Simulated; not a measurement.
## HfTe2 (model cell, started as fluorite), mode at Γ of 31.4i cm⁻¹, pattern of space group no. 41: energy from the parent against largest atomic shift, fitted and tested on a withheld row

System: HfTe2 (model cell, started as fluorite), mode at Γ of 31.4i cm⁻¹, pattern of space group no. 41, 2 Hf and 4 Te in the cell. Cell as run: a = 4.909, b = 4.909, c = 7.200 Å, angles 90.0, 90.0, 90.0°, 6 atoms. From the study “What HfTe2 in P4_2/nmc, a phase reached by a soft mode distorts into”.

Method: DFT PBEsol, scalar-relativistic, plane waves, PAW; PAW set soft_1. Settings shared by all rows: cutoff 420 eV, Methfessel-Paxton occupations, smearing width 0.2 eV. Each path keeps the symmetry of its pattern, so a lower phase may lie along a pattern not tried. Spin-orbit coupling is left out, which can matter for the heavy elements here. The starting cell was built on a prototype and not taken from a measurement, so the phase need not exist.

Results; the value marked ? is withheld:

```csv
largest atomic shift (Å),energy from the parent (meV/atom)
0,0.000
0.04,-0.294
0.08,-1.084
0.14,-2.580
0.22,?
0.32,5.003
```

Q: Choose a law, fit it, and give the withheld energy from the parent (largest atomic shift = 0.22 Å).

**Law.** Measured from the parent, where it is zero, the energy is expanded in even powers of the amplitude, as for a mode whose two signs are alike. In symbols, E = c2 u² + c4 u⁴ + c6 u⁶, with energy from the parent in meV/atom.

**Fit.** Least squares on 4 rows gives c2 = -188.567, c4 = 3043.59 and c6 = -7080.

```csv
largest atomic shift (Å),computed,fit,computed − fit
0.04,-0.294,-0.2939,-0.0001
0.08,-1.084,-1.0840,0.0000
0.14,-2.580,-2.5800,0.0000
0.32,5.003,5.0030,0.0000
```

The quadratic term is negative, so the parent is unstable along this mode; the fit's minimum lies at u = 0.188 Å, 3.18 meV/atom down.

**Prediction.** At largest atomic shift = 0.22 Å the law predicts -2.7996 meV/atom. The computed value is -2.841 meV/atom, 0.0414 below the prediction (1.5 % of it). The row lies between fitted rows, so this is an interpolation.

Measured cost of this study's runs, whether or not they are used above (PBEsol, HfTe2, cutoff 420 eV), all on 4 threads of Arm Neoverse V1, shared host:

| run | atoms | k-mesh | q-mesh | runs | wall time |
| --- | --- | --- | --- | --- | --- |
| SCF | 3 | 4×4×4 | – | 1 | 0.89 s |
| cell relaxation | 3 | 10×10×10 | – | 1 | 11 s |
| cell relaxation | 3 | 12×12×12 | – | 1 | 14 s |
| DFPT phonons | 3 | 12×12×12 | – | 1 | 52 s |
| DFPT phonons | 3 | 12×12×12 | 4×4×4 | 1 | 49 min |
| SCF | 6 | 8×8×6 | – | 14 | 15 to 43 s each |
| cell relaxation | 6 | 8×8×6 | – | 2 | 36 s to 1.8 min each |
| DFPT phonons | 6 | 8×8×6 | – | 1 | 4.9 min |
| SCF | 12 | 6×6×6 | – | 6 | 25 to 28 s each |
| cell relaxation | 12 | 6×6×6 | – | 1 | 2.2 min |

[Logs are printed without paths, hosts, clocks, repeated set-up lines and the standing remarks that a program may print on its own settings, such as how far it seeks lower states.]

[Hosts, paths, dates, database ids (printed as entryN), source tags and the programs' standing remarks are cut or masked in the printed files.]
